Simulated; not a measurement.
AlGaAs2 (zincblende [001] superlattice), computed twice by G0W0.

The cell holds 24 atoms: 6 Ga, 12 As and 6 Al. Cell: a = 4.012 Å, b = 4.012 Å, c = 33.928 Å, α = 90.0°, β = 90.0°, γ = 90.0°. It derives from GaAs. Regions: GaAs, 12 atoms (6 Ga and 6 As); AlAs, 12 atoms (6 Al and 6 As). The structure's axis is c.

```xyz
24
Lattice="4.0117 0.0000 0.0000 0.0000 4.0117 0.0000 0.0000 0.0000 33.9277" Properties=species:S:1:pos:R:3 pbc="T T T"
Ga    0.0000    0.0000    0.7176
As    2.0058    0.0000    2.1272
Ga    2.0058    2.0059    3.5363
As    0.0000    2.0059    4.9459
Ga    0.0000    0.0000    6.3556
As    2.0058    0.0000    7.7653
Ga    2.0058    2.0059    9.1750
As    0.0000    2.0059   10.5848
Ga    0.0000    0.0000   11.9943
As    2.0058    0.0000   13.4034
Ga    2.0058    2.0059   14.8130
As    0.0000    2.0059   16.2277
Al    0.0000    0.0000   17.6408
As    2.0058    0.0000   19.0582
Al    2.0058    2.0059   20.4760
As    0.0000    2.0059   21.8939
Al    0.0000    0.0000   23.3115
As    2.0058    0.0000   24.7292
Al    2.0058    2.0059   26.1469
As    0.0000    2.0059   27.5645
Al    0.0000    0.0000   28.9824
As    2.0058    0.0000   30.4002
Al    2.0058    2.0059   31.8175
As    0.0000    2.0059   33.2307
```

The structure was relaxed with PBEsol. The runs that relaxed it are not among those shown. PAW set soft_1, made with PBE.

The first (start PBEsol, 4×4×1 mesh, 1629 empty bands, screening to 120 eV; 1 × NVIDIA H100 80GB HBM3 (shared by 6 runs) with 3 threads of AMD EPYC 7R13 (Zen 3), shared host) gave, on its mesh: starting gap 0.93 eV, G0W0 gap 1.66 eV, RPA ε∞ (mean) 17.15, 2.7 min.

The second changes empty bands from 1629 to 664 and screening cutoff (eV) from 120.0 to 66. What does it give?

It gave: starting gap 0.93 eV, G0W0 gap 1.51 eV, RPA ε∞ (mean) 17.13, 59 s. The G0W0 gap moves by −0.15 eV, +0.00 eV from the start and −0.15 eV from the correction.

Limits: not at the basis limit; no spin-orbit coupling; coarse k mesh.

[Paths, hosts, dates, memory and timing lines, banners, echoed tables and standing remarks are left out of the program output.]

[Logs are printed without paths, hosts, clocks, repeated set-up lines and the standing remarks that a program may print on its own settings, such as how far it seeks lower states.]

[Runs of the session that timed out or met a known fault of the program may be left out.]

[Cells called generated may have been cut or substituted from an entry of the Crystallography Open Database or the Materials Project.]

[Hosts, paths, dates, database ids (printed as entryN), source tags and the programs' standing remarks are cut or masked in the printed files.]
